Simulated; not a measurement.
# Mo/MgO/NbN: the effect of an inserted layer, part 2 of 7

The clean Mo/MgO/NbN junction against two with a changed interface. The lower electrode is Mo bcc(001), the upper one NbN rock salt(001); the barrier is MgO rock salt(001) (non-polar). In the first transport cell, after relaxation, the nearest pair of electrode and barrier is Mo–O at 2.24 Å, along the normal, at the lower face and N–Mg at 2.12 Å, along the normal, at the upper one. Added layers are forced onto the same net, whatever their own spacing. All share a net of side 3.078 Å, which strains the lower electrode by -2.3 %, the upper one by -1.5 % and the barrier by +2.4 %, against typed lattice constants near PBE's. The first steps treat the bulk electrodes alone.

PBE DFT, plane waves, PAW files (the session's first sound run).

So far: Starting point; The strained electrode, 2 atoms, electrode Mo bcc(001).

## Step 3: Layer spacing of the electrode, 4 atoms, electrode NbN rock salt(001)

System of this step: NbN. Symmetry: I4/mmm, No. 139, tetragonal system. Conventional cell: a = 3.078 Å, b = 3.078 Å, c = 4.467 Å, α = 90.00°, β = 90.00°, γ = 90.00°. N has 6 Nb at 2.18 to 2.23 Å nearest. Nb has 6 N at 2.18 to 2.23 Å nearest. Farther neighbours and most contacts between anions are not listed.

The electrode is held to the junction's net and relaxed along the normal; its spacing is used for the ideal lead layers.

The input, input.yaml:

```yaml
crystal:
  lattice:
    - [3.078, 0.0, 0.0]
    - [0.0, 3.078, 0.0]
    - [0.0, 0.0, 4.4669354585]
  atoms:
    - { symbol: "N", position: [0.0, 0.0, 0.0] }
    - { symbol: Nb, position: [0.5, 0.5, 0.0] }
    - { symbol: "N", position: [0.5, 0.5, 0.5] }
    - { symbol: Nb, position: [0.0, 0.0, 0.5] }
kpoints:
  mp_grid: { grid: [12, 12, 7] }
scf:
  occupations: { method: fermi_dirac, width: 0.1 }
  max_iter: 150
hamiltonian:
  xc: pbe
relax:
  f_tol: 0.01
  max_steps: 40
  cell: { fix: [a, b, angles] }
```

Launch:

```
$ dft run input.yaml --threads 4 --pin off --max-ram 12288MiB --backend cpu --events-out ev --progress --plain --runs-dir out
```

Numbers of over 12 decimals in the logs are rounded to 6 here.

Output:

```text
[...]
Crystal: 4 atoms, lattice volume = 42.320 Å³
Basis set: ecut = 420 eV, 815 PW (Γ), exchange–correlation on 48×48×60 points (8 copies of the dense FFT grid, shifted against one another)
Bands: 22, of which v1, the nominal top of the filled ones, is band 18 counted from 1 (17 counted from 0)
Symmetry: 32 space group operations
[...]
k-points: 112 of 1008
[...]
SCF iter   1: F=—  HF=-9876.408246 eV  |F-HF|=—  |Δ(HF+E_count)|=         —  Δρ=1.85e-3  dr2=5.20e-4  ethr=1.77e-3  ⟨swp⟩=5.1  Hψ=23369  notcnv=0
automatic band count: the SCF goes on with 26 bands, as 22 were too few: the levels above may hold too much charge
[...]
SCF iter   2: F=—  HF=-9876.408062 eV  |F-HF|=—  |Δ(HF+E_count)|=   1.83e-4  Δρ=1.11e-3  dr2=2.14e-4  ethr=1.45e-6  ⟨swp⟩=2.1  Hψ=5260  notcnv=0
[...]
SCF iter   6: F=-9876.408447 eV  HF=-9876.408447 eV  |F-HF|=6.49e-10  |Δ(HF+E_count)|=   1.27e-8  Δρ=2.00e-6  dr2=8.73e-10  ethr=5.55e-11  ⟨swp⟩=2.0  Hψ=8590  notcnv=0
SCF 1 converged in 6 iterations: F = -9876.408447 eV  dr2 = 8.73e-10
[...]
relax step   1: F+E_penalty+E_count = -9876.40844714 eV  Δ(F+E_penalty+E_count) = +0.000e0 eV  max|allowed force component| = 4.018e-30 eV/Å  Δτ_max = 0.0000 Å  P = +7.340 GPa  Ω = 42.320 Å³  fix = [a, b, alpha, beta, gamma]  reactions: a +12.064, b +12.064 GPa  (6 SCF iters, dr2 threshold 1.00e-7 eV, accepted)
Crystal: 4 atoms, lattice volume = 42.180 Å³
Bands: 26, of which v1, the nominal top of the filled ones, is band 18 counted from 1 (17 counted from 0)
[...]
SCF iter   6: F=-9876.409753 eV  HF=-9876.409753 eV  |F-HF|=1.82e-12  |Δ(HF+E_count)|=  2.62e-10  Δρ=2.34e-7  dr2=1.64e-11  ethr=1.38e-12  ⟨swp⟩=1.0  Hψ=7846  notcnv=0
SCF 2 converged in 6 iterations: F = -9876.409753 eV  dr2 = 1.64e-11
relax step   2: F+E_penalty+E_count = -9876.40975341 eV  Δ(F+E_penalty+E_count) = -1.306e-3 eV  max|allowed force component| = 1.242e-29 eV/Å  Δτ_max = 0.0000 Å  P = +8.360 GPa  Ω = 42.180 Å³  energy of the carried Pulay correction = +3.694e-4 eV  fix = [a, b, alpha, beta, gamma]  reactions: a +12.547, b +12.547 GPa  (6 SCF iters, dr2 threshold 4.00e-7 eV, accepted)
[...]
SCF iter   9: F=-9876.409402 eV  HF=-9876.409402 eV  |F-HF|=7.28e-12  |Δ(HF+E_count)|=  1.82e-12  Δρ=2.57e-10  dr2=1.59e-17  ethr=1.00e-12  ⟨swp⟩=1.1  Hψ=6290  notcnv=0
SCF 3 converged in 9 iterations: F = -9876.409402 eV  dr2 = 1.59e-17
relax step   3: F+E_penalty+E_count = -9876.40940157 eV  Δ(F+E_penalty+E_count) = +3.518e-4 eV  max|allowed force component| = 2.140e-29 eV/Å  Δτ_max = 0.0000 Å  P = +8.347 GPa  Ω = 42.180 Å³  fix = [a, b, alpha, beta, gamma]  reactions: a +12.538, b +12.538 GPa  stress off target by 3.49e-2 GPa on what of the cell is left free  SCF on the basis re-selected at this cell (its energy is not comparable with the rows above)  (9 SCF iters)
basis re-selected at this cell: Δ(F+E_penalty+E_count) = +3.518e-4 eV, ΔP = -0.013 GPa vs the last step (what re-selecting the basis moved, of the pressure what is left beyond the Pulay correction that the steps carried, after the strain that the cell walked since its last selection, with what the two solves' SCF thresholds leave and, on support functions, any second-order correction that the steps lacked; it is no m [...]
SCF converged after 9 iterations
Free energy (F): -9876.409402 eV
[...]
Internal energy: -9876.350108 eV  (E = F + TS)
E sigma→0 (E₀):  -9876.379755 eV
Entropy (-TS):   -0.059293 eV (-14.823 meV/atom)
Fermi energy:    20.712412 eV
[...]
--- Stress (GPa, compression-positive) ---
       12.538268      -0.000000       0.000000
       -0.000000      12.538268       0.000000
        0.000000       0.000000      -0.034885
  P = ⅓ Tr σ = 8.3472 GPa (83.472 kbar)
--- Relaxed structure (2 steps of the walk, 2 accepted, 1 SCFs on fresh bases) ---
[...]
cell:  # Å, volume = 42.1797 Å³
    - [3.078, 0, 0.0]
    - [0, 3.078, 0.0]
    - [0.0, 0.0, 4.452113]
  atoms:
    - { symbol: N, position: [0.0, 0.0, 0.0] }
    - { symbol: Nb, position: [0.500000, 0.500000, 0.0] }
    - { symbol: N, position: [0.500000, 0.500000, 0.500000] }
    - { symbol: Nb, position: [0.0, 0.0, 0.500000] }
```

Elapsed: 5 s, on 4 threads of Arm Neoverse V1, shared host; peak memory 0.41 GiB.

The steps of the relaxation:

```
step  energy less that of the first step (eV)  largest force component (eV/Å)  pressure (GPa)  volume (Å³)
   1                                   0.0000                          0.0000            7.34        42.32
   2                                  -0.0013                          0.0000            8.36        42.18
  3*                                  -0.0010                          0.0000            8.35        42.18
```

Relaxation steps marked * repeat the geometry before them on a plane-wave basis chosen anew for their cell, so energy and pressure can jump there.

Forces are held to the 32 operations that the run works with; a distortion that breaks them can't arise in this run.

| conventional cell, symmetrised | before | after | change |
| --- | --- | --- | --- |
| a (Å) | 3.078 | 3.078 | +0.0 % |
| b (Å) | 3.078 | 3.078 | +0.0 % |
| c (Å) | 4.467 | 4.452 | -0.3 % |
| volume (Å³/atom) | 10.58 | 10.54 | -0.3 % |

The relaxed structure:

```xyz
4
Lattice="3.0780 0.0000 0.0000 0.0000 3.0780 0.0000 0.0000 0.0000 4.4521" Properties=species:S:1:pos:R:3 pbc="T T T"
N     0.0000    0.0000    0.0000
Nb    1.5390    1.5390    0.0000
N     1.5390    1.5390    2.2261
Nb    0.0000    0.0000    2.2261
```

Numbers from this step:

| Property | Result |
| --- | --- |
| free energy | -9876.4094 eV |
| Fermi energy | 20.71 eV |
| pressure | 8.347 GPa |

## Step 4: Relaxing the interfaces, 20 atoms

System of this step: Mo/MgO/NbN. The cell holds 20 atoms: 4 Mo, 4 O, 4 Mg, 4 N and 4 Nb. Cell: a = 3.078 Å, b = 3.078 Å, c = 38.368 Å, α = 90.0°, β = 90.0°, γ = 90.0°. Vacuum lies along c.

Tunnelling depends exponentially on distance, so the interfaces are relaxed first. A short slab in vacuum serves: only the barrier and the layers next to it are taken over, and later cells can add or drop layers in the barrier's middle. The dipole correction removes the field that unlike faces would set up across the vacuum.

The input, input.yaml:

```yaml
crystal:
  lattice:
    - [3.078, 0.0, 0.0]
    - [0.0, 3.078, 0.0]
    - [0.0, 0.0, 38.3679063755]
  atoms:
    - { symbol: Mo, position: [0.5, 0.5, 0.208507598] }
    - { symbol: Mo, position: [0.0, 0.0, 0.2502143303] }
    - { symbol: Mo, position: [0.5, 0.5, 0.2919210626] }
    - { symbol: Mo, position: [0.0, 0.0, 0.3336277949] }
    - { symbol: O, position: [0.0, 0.0, 0.3922705569] }
    - { symbol: Mg, position: [0.5, 0.5, 0.3922705569] }
    - { symbol: O, position: [0.5, 0.5, 0.4467162623] }
    - { symbol: Mg, position: [0.0, 0.0, 0.4467162623] }
    - { symbol: O, position: [0.0, 0.0, 0.5011619678] }
    - { symbol: Mg, position: [0.5, 0.5, 0.5011619678] }
    - { symbol: O, position: [0.5, 0.5, 0.5556076732] }
    - { symbol: Mg, position: [0.0, 0.0, 0.5556076732] }
    - { symbol: "N", position: [0.0, 0.0, 0.6168567801] }
    - { symbol: Nb, position: [0.5, 0.5, 0.6168567801] }
    - { symbol: "N", position: [0.5, 0.5, 0.6750686541] }
    - { symbol: Nb, position: [0.0, 0.0, 0.6750686541] }
    - { symbol: "N", position: [0.0, 0.0, 0.733280528] }
    - { symbol: Nb, position: [0.5, 0.5, 0.733280528] }
    - { symbol: "N", position: [0.5, 0.5, 0.791492402] }
    - { symbol: Nb, position: [0.0, 0.0, 0.791492402] }
kpoints:
  mp_grid: { grid: [8, 8, 1] }
scf:
  occupations: { method: fermi_dirac, width: 0.1 }
  max_iter: 150
hamiltonian:
  xc: pbe
efield:
  axis: 3
  dipole_correction: true
relax:
  f_tol: 0.04
  max_steps: 60
output:
  forces: true
```

Output:

```text
[...]
Crystal: 20 atoms, lattice volume = 363.501 Å³
Basis set: ecut = 420 eV, 7145 PW (Γ), exchange–correlation on 48×48×540 points (8 copies of the dense FFT grid, shifted against one another)
Bands: 116, of which v1, the nominal top of the filled ones, is band 96 counted from 1 (95 counted from 0)
Symmetry: 8 space group operations
[...]
k-points: 15 of 64
[...]
SCF iter   1: F=—  HF=-49548.696713 eV  |F-HF|=—  |Δ(HF+E_count)|=         —  Δρ=1.20e-2  dr2=1.74e1  ethr=1.77e-3  p=0.035 e·Å  D=1.76e-2 V/Å  ΔV_dip=-0.68 eV  dr2_dipole=1.43e1  V_vac-E_F(+/−)=3.55/4.21 eV  ⟨swp⟩=7.5  Hψ=7895  notcnv=0
efield: sawtooth ramp at fractional position 0.9500 (placed from the atoms, in the widest stretch of the axis that holds none; the zero of the levels goes with the place), width 0.1000; the density the first Hamiltonian is built on has a dipole p = 0.035 e·Å; the dipole correction subtracts the counter field D = 1.76e-2 V/Å, which shifts the + side's vacuum level by -0.68 eV against the − side's; the planar-averaged density in the ramp window peaks in size at 1.1e-4 e/Å³
[...]
SCF iter   2: F=—  HF=-49548.541087 eV  |F-HF|=—  |Δ(HF+E_count)|=   1.56e-1  Δρ=4.80e-3  dr2=7.98e-1  ethr=1.77e-3  p=0.025 e·Å  D=1.26e-2 V/Å  ΔV_dip=-0.48 eV  dr2_dipole=4.60e-1  V_vac-E_F(+/−)=3.45/3.93 eV  ⟨swp⟩=2.1  Hψ=2260  notcnv=0  defer=6
[...]
SCF iter   7: F=-49548.526913 eV  HF=-49548.526921 eV  |F-HF|=7.96e-6  |Δ(HF+E_count)|=   5.94e-6  Δρ=2.68e-5  dr2=9.92e-6  ethr=2.08e-8  p=0.022 e·Å  D=1.09e-2 V/Å  ΔV_dip=-0.42 eV  dr2_dipole=3.17e-6  V_vac-E_F(+/−)=3.48/3.89 eV  ⟨swp⟩=5.0  Hψ=5883  notcnv=0
WARN: efield: at this solve's end the planar-averaged density reaches 2.97e-5 e/Å³ inside the ramp window [0.9239, 0.0761] (bound 1e-5 e/Å³); by the running means of the window's planes the mean density over a ramp is at most 2.95e-5 e/Å³, which is held to the bound (the quickstart, § The vacuum guard, A window that rings); the window's nearer edge stands 5.08 Å from this solve's nearest atom along the axis. Its work [...]
SCF 1 converged in 7 iterations: F = -49548.526913 eV  dr2 = 9.92e-6
[...]
relax step   1: F+E_penalty+E_count = -49548.52691319 eV  Δ(F+E_penalty+E_count) = +0.000e0 eV  max|allowed force component| = 2.271e0 eV/Å  Δτ_max = 0.0000 Å  (7 SCF iters, dr2 threshold 4.00e-5 eV, accepted)
[...]
SCF iter   1: F=—  HF=-49549.618620 eV  |F-HF|=—  |Δ(HF+E_count)|=         —  Δρ=1.36e-2  dr2=2.52e0  ethr=1.31e-3  p=0.022 e·Å  D=1.09e-2 V/Å  ΔV_dip=-0.42 eV  dr2_dipole=2.24e-1  V_vac-E_F(+/−)=3.65/4.06 eV  ⟨swp⟩=1.1  Hψ=6507  notcnv=0  defer=4
efield: sawtooth ramp at fractional position 0.9500 (handed on by an earlier solve), width 0.1000; the density the first Hamiltonian is built on has a dipole p = 0.022 e·Å; the dipole correction subtracts the counter field D = 1.09e-2 V/Å, which shifts the + side's vacuum level by -0.42 eV against the − side's; the planar-averaged density in the ramp window peaks in size at 2.4e-5 e/Å³
[...]
SCF iter   2: F=—  HF=-49549.574226 eV  |F-HF|=—  |Δ(HF+E_count)|=   4.44e-2  Δρ=6.43e-3  dr2=4.72e-1  ethr=1.31e-3  p=0.023 e·Å  D=1.15e-2 V/Å  ΔV_dip=-0.44 eV  dr2_dipole=2.19e-2  V_vac-E_F(+/−)=3.23/3.67 eV  ⟨swp⟩=2.7  Hψ=2540  notcnv=0  defer=4
[...]
SCF iter   7: F=-49549.532602 eV  HF=-49549.532608 eV  |F-HF|=5.53e-6  |Δ(HF+E_count)|=   3.19e-5  Δρ=6.00e-5  dr2=2.19e-5  ethr=5.21e-8  p=0.044 e·Å  D=2.21e-2 V/Å  ΔV_dip=-0.85 eV  dr2_dipole=2.54e-6  V_vac-E_F(+/−)=2.99/3.84 eV  ⟨swp⟩=3.2  Hψ=6843  notcnv=0
[...]
SCF 2 converged in 7 iterations: F = -49549.532602 eV  dr2 = 2.19e-5
[...]
relax step   2: F+E_penalty+E_count = -49549.53260220 eV  Δ(F+E_penalty+E_count) = -1.006e0 eV  max|allowed force component| = 9.404e-1 eV/Å  Δτ_max = 0.1945 Å  (7 SCF iters, dr2 threshold 1.00e-4 eV, accepted)
SCF iter   1: F=—  HF=-49549.809406 eV  |F-HF|=—  |Δ(HF+E_count)|=         —  Δρ=1.49e-2  dr2=1.86e1  ethr=3.10e-3  p=0.044 e·Å  D=2.21e-2 V/Å  ΔV_dip=-0.85 eV  dr2_dipole=1.97e1  V_vac-E_F(+/−)=3.07/3.92 eV  ⟨swp⟩=4.9  Hψ=3950  notcnv=0  defer=9
[...]
SCF iter   7: F=-49549.629120 eV  HF=-49549.629123 eV  |F-HF|=3.39e-6  |Δ(HF+E_count)|=   2.26e-6  Δρ=3.77e-5  dr2=7.45e-6  ethr=2.88e-8  p=0.024 e·Å  D=1.17e-2 V/Å  ΔV_dip=-0.45 eV  dr2_dipole=2.10e-6  V_vac-E_F(+/−)=3.41/3.85 eV  ⟨swp⟩=5.0  Hψ=6182  notcnv=0
SCF 3 converged in 7 iterations: F = -49549.629120 eV  dr2 = 7.45e-6
relax step   3: F+E_penalty+E_count = -49549.62911992 eV  Δ(F+E_penalty+E_count) = -9.652e-2 eV  max|allowed force component| = 1.477e0 eV/Å  Δτ_max = 0.1265 Å  (7 SCF iters, dr2 threshold 5.53e-5 eV, accepted)
[...]
relax step   4: F+E_penalty+E_count = -49549.68258567 eV  Δ(F+E_penalty+E_count) = -5.347e-2 eV  max|allowed force component| = 6.572e-1 eV/Å  Δτ_max = 0.1280 Å  (7 SCF iters, dr2 threshold 1.00e-4 eV, accepted)
[...]
relax step   5: F+E_penalty+E_count = -49549.73588855 eV  Δ(F+E_penalty+E_count) = -5.330e-2 eV  max|allowed force component| = 3.099e-1 eV/Å  Δτ_max = 0.1244 Å  (6 SCF iters, dr2 threshold 8.56e-5 eV, accepted)
[...]
relax step   6: F+E_penalty+E_count = -49549.74111795 eV  Δ(F+E_penalty+E_count) = -5.229e-3 eV  max|allowed force component| = 1.843e-1 eV/Å  Δτ_max = 0.0347 Å  (6 SCF iters, dr2 threshold 1.90e-5 eV, accepted)
[...]
relax step   7: F+E_penalty+E_count = -49549.74422471 eV  Δ(F+E_penalty+E_count) = -3.107e-3 eV  max|allowed force component| = 4.027e-2 eV/Å  Δτ_max = 0.0226 Å  (5 SCF iters, dr2 threshold 7.55e-6 eV, accepted)
SCF iter   1: F=—  HF=-49549.744002 eV  |F-HF|=—  |Δ(HF+E_count)|=         —  Δρ=3.31e-4  dr2=3.89e-3  ethr=7.25e-6  p=0.037 e·Å  D=1.85e-2 V/Å  ΔV_dip=-0.71 eV  dr2_dipole=2.38e-4  V_vac-E_F(+/−)=3.14/3.85 eV  ⟨swp⟩=2.0  Hψ=2600  notcnv=0  defer=11
[...]
SCF iter   7: F=-49549.744336 eV  HF=-49549.744336 eV  |F-HF|=6.40e-9  |Δ(HF+E_count)|=   4.98e-8  Δρ=2.31e-6  dr2=2.34e-8  ethr=5.21e-11  p=0.037 e·Å  D=1.86e-2 V/Å  ΔV_dip=-0.71 eV  dr2_dipole=1.81e-9  V_vac-E_F(+/−)=3.14/3.85 eV  ⟨swp⟩=4.9  Hψ=5549  notcnv=0
SCF 8 converged in 7 iterations: F = -49549.744336 eV  dr2 = 2.34e-8
relax step   8: F+E_penalty+E_count = -49549.74433644 eV  Δ(F+E_penalty+E_count) = -1.117e-4 eV  max|allowed force component| = 1.011e-2 eV/Å  Δτ_max = 0.0030 Å  (7 SCF iters, accepted)
SCF converged after 7 iterations
Free energy (F): -49549.744336 eV
[...]
Internal energy: -49549.504518 eV  (E = F + TS)
E sigma→0 (E₀):  -49549.624427 eV
Entropy (-TS):   -0.239819 eV (-11.991 meV/atom)
Fermi energy:    9.402432 eV
Dipole field:    D = 0.018519 V/Å  (p = 0.037202 e·Å, saw-weighted, corrected)
Work function:   Φ+ = 3.1385 eV   Φ− = 3.8490 eV
Levels:          The Fermi level and band energies are counted from a zero that moves with the ramp; work functions are not
[...]
--- Forces (eV/Å), atoms counted from 1 ---
  atom   1  Mo    -0.00000000     0.00000000    -0.00006439
  atom   2  Mo    -0.00000000     0.00000000     0.00080321
  atom   3  Mo    -0.00000000     0.00000000    -0.00036456
  atom   4  Mo     0.00000000     0.00000000    -0.00517795
  atom   5  O     -0.00000000     0.00000000     0.01011078
  atom   6  Mg     0.00000000     0.00000000    -0.00549401
  atom   7  O      0.00000000     0.00000000     0.00972166
  atom   8  Mg     0.00000000     0.00000000    -0.00896874
  atom   9  O     -0.00000000     0.00000000    -0.00362425
  atom  10  Mg    -0.00000000     0.00000000    -0.00012875
  atom  11  O      0.00000000     0.00000000    -0.00331300
  atom  12  Mg     0.00000000     0.00000000     0.00746387
  atom  13  N      0.00000000     0.00000000    -0.00681670
  atom  14  Nb     0.00000000     0.00000000     0.00564690
  atom  15  N     -0.00000000     0.00000000     0.00011403
  atom  16  Nb    -0.00000000     0.00000000     0.00005286
  atom  17  N     -0.00000000     0.00000000     0.00096779
  atom  18  Nb     0.00000000     0.00000000    -0.00163954
  atom  19  N      0.00000000     0.00000000     0.00044833
  atom  20  Nb     0.00000000     0.00000000     0.00027359
  max |Σ_I F_I| component: 1.11e-5 eV/Å
--- Relaxed structure (8 steps of the walk, 8 accepted, 0 SCFs on fresh bases) ---
  F+E_penalty+E_count = -49549.74433644 eV   max|allowed force component| = 1.011e-2 eV/Å
  atoms:
    - { symbol: Mo, position: [0.5, 0.5, 0.215207] }
    - { symbol: Mo, position: [0, 0.0, 0.252258] }
    - { symbol: Mo, position: [0.5, 0.5, 0.297044] }
    - { symbol: Mo, position: [0, 0.0, 0.334524] }
    - { symbol: O, position: [0, 0.0, 0.392828] }
    - { symbol: Mg, position: [0.5, 0.5, 0.390254] }
    - { symbol: O, position: [0.5, 0.5, 0.446487] }
    - { symbol: Mg, position: [0, 0.0, 0.446410] }
    - { symbol: O, position: [0, 0.0, 0.501313] }
    - { symbol: Mg, position: [0.5, 0.5, 0.500841] }
    - { symbol: O, position: [0.5, 0.5, 0.556139] }
    - { symbol: Mg, position: [0, 0.0, 0.555464] }
    - { symbol: N, position: [0, 0.0, 0.610771] }
    - { symbol: Nb, position: [0.5, 0.5, 0.617352] }
    - { symbol: N, position: [0.5, 0.5, 0.676048] }
    - { symbol: Nb, position: [0, 0.0, 0.668498] }
    - { symbol: N, position: [0, 0.0, 0.730183] }
    - { symbol: Nb, position: [0.5, 0.5, 0.735595] }
    - { symbol: N, position: [0.5, 0.5, 0.795600] }
    - { symbol: Nb, position: [0, 0.0, 0.786364] }
```

Run time: 2 min. Hardware: 4 threads; peak memory 1.4 GiB.

This run has no spin polarisation, although Mo can carry a moment.

The steps of the relaxation:

```csv
step,energy less that of the first step (eV),largest force component (eV/Å)
1,0.0000,2.2706
2,-1.0057,0.9404
3,-1.1022,1.4765
4,-1.1557,0.6572
5,-1.2090,0.3099
6,-1.2142,0.1843
7,-1.2173,0.0403
8,-1.2174,0.0101
```

Forces are held to the 8 operations that the run works with; a distortion that breaks them can't arise in this run.

The atoms that moved most (Å):

| atom | dx | dy | dz | length |
| --- | --- | --- | --- | --- |
| Mo1 | 0.000 | 0.000 | 0.257 | 0.257 |
| Nb16 | 0.000 | 0.000 | -0.252 | 0.252 |
| N13 | 0.000 | 0.000 | -0.234 | 0.234 |
| Nb20 | 0.000 | 0.000 | -0.197 | 0.197 |
| Mo3 | 0.000 | 0.000 | 0.197 | 0.197 |
| N19 | 0.000 | 0.000 | 0.158 | 0.158 |
| N17 | 0.000 | 0.000 | -0.119 | 0.119 |
| Nb18 | 0.000 | 0.000 | 0.089 | 0.089 |

Numbers from this step:

```
free energy  : -49549.7443 eV
Fermi energy : 9.402 eV
```

The largest force component on a free atom ends at 0.010 eV/Å. At one or more of this run's solves the program warned of density in the dipole ramp over its bound, where dipole, forces and levels can be off.

[end of part 2 of 7]

[Logs are printed without paths, hosts, clocks, repeated set-up lines and the standing remarks that a program may print on its own settings, such as how far it seeks lower states.]

[Hosts, paths, dates, database ids (printed as entryN), source tags and the programs' standing remarks are cut or masked in the printed files.]
